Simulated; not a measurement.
# (BeTe)2(CuCl)2 [001] superlattice, started as zinc blende, mode at Γ of 185.0i cm⁻¹, pattern of space group no. 6: energy from the parent against largest atomic shift, fitted and tested on a withheld row

System: (BeTe)2(CuCl)2 [001] superlattice, started as zinc blende, mode at Γ of 185.0i cm⁻¹, pattern of space group no. 6, 2 Be, 2 Cl, 2 Cu and 2 Te in the cell. Cell as run: a = 3.871, b = 3.938, c = 10.339 Å, angles 90.0, 90.0, 90.0°, 8 atoms. From the study “What (BeTe)2(CuCl)2 [001] superlattice, started as zinc blende distorts into”.

Method: DFT LDA, scalar-relativistic, plane waves, PAW. Settings shared by all rows: cutoff 420 eV. Each path keeps the symmetry of its pattern, so a lower phase may lie along a pattern not tried. Spin-orbit coupling is left out, which can matter for the heavy elements here. The starting cell was built on a prototype and not taken from a measurement, so the phase need not exist.

The table, with one value held back:

```csv
largest atomic shift (Å),energy from the parent (meV/atom)
0,0.00
0.04,-0.14
0.08,-0.52
0.14,-1.33
0.22,-1.89
0.32,1.36
0.45,?
```

Q: Choose a law, fit it, and give the withheld energy from the parent (largest atomic shift = 0.45 Å).

**Law.** Measured from the parent, where it is zero, the energy is expanded in even powers of the amplitude, as for a mode whose two signs are alike. In symbols, E = c2 u² + c4 u⁴ + c6 u⁶, with energy from the parent in meV/atom.

**Fit.** Least squares on 5 rows gives c2 = -87.8424, c4 = 1026.6 and c6 = -381.544.

```csv
largest atomic shift (Å),computed,fit,computed − fit
0.04,-0.14,-0.138,-0.002
0.08,-0.52,-0.520,0.000
0.14,-1.33,-1.330,0.000
0.22,-1.89,-1.890,0.000
0.32,1.36,1.360,0.000
```

The quadratic term is negative, so the parent is unstable along this mode; the fit's minimum lies at u = 0.209 Å, 1.91 meV/atom down.

**Prediction.** At largest atomic shift = 0.45 Å the law predicts 21.141 meV/atom. The computed value is 21.63 meV/atom, 0.489 above the prediction (2.3 % of it). The row lies beyond the fitted rows, so this is an extrapolation.

So the prediction fails: the law follows the fitted rows but not this one.

Measured cost of this study's runs, whether or not they are used above (LDA, BeCuTeCl, 8 atoms, cutoff 420 eV), all on 4 threads of Arm Neoverse V1, shared host:

| run | k-mesh | runs | wall time |
| --- | --- | --- | --- |
| SCF | 6×6×2 | 1 | 11 s |
| cell relaxation | 6×6×2 | 1 | 65 s |
| cell relaxation | 10×10×4 | 1 | 3.6 min |
| cell relaxation | 12×12×4 | 1 | 4.3 min |
| DFPT phonons | 12×12×4 | 1 | 20 min |
| SCF | 12×12×4 | 7 | 51 s to 1.7 min each |

[Logs are printed without paths, hosts, clocks, repeated set-up lines and the standing remarks that a program may print on its own settings, such as how far it seeks lower states.]

[Hosts, paths, dates, database ids (printed as entryN), source tags and the programs' standing remarks are cut or masked in the printed files.]
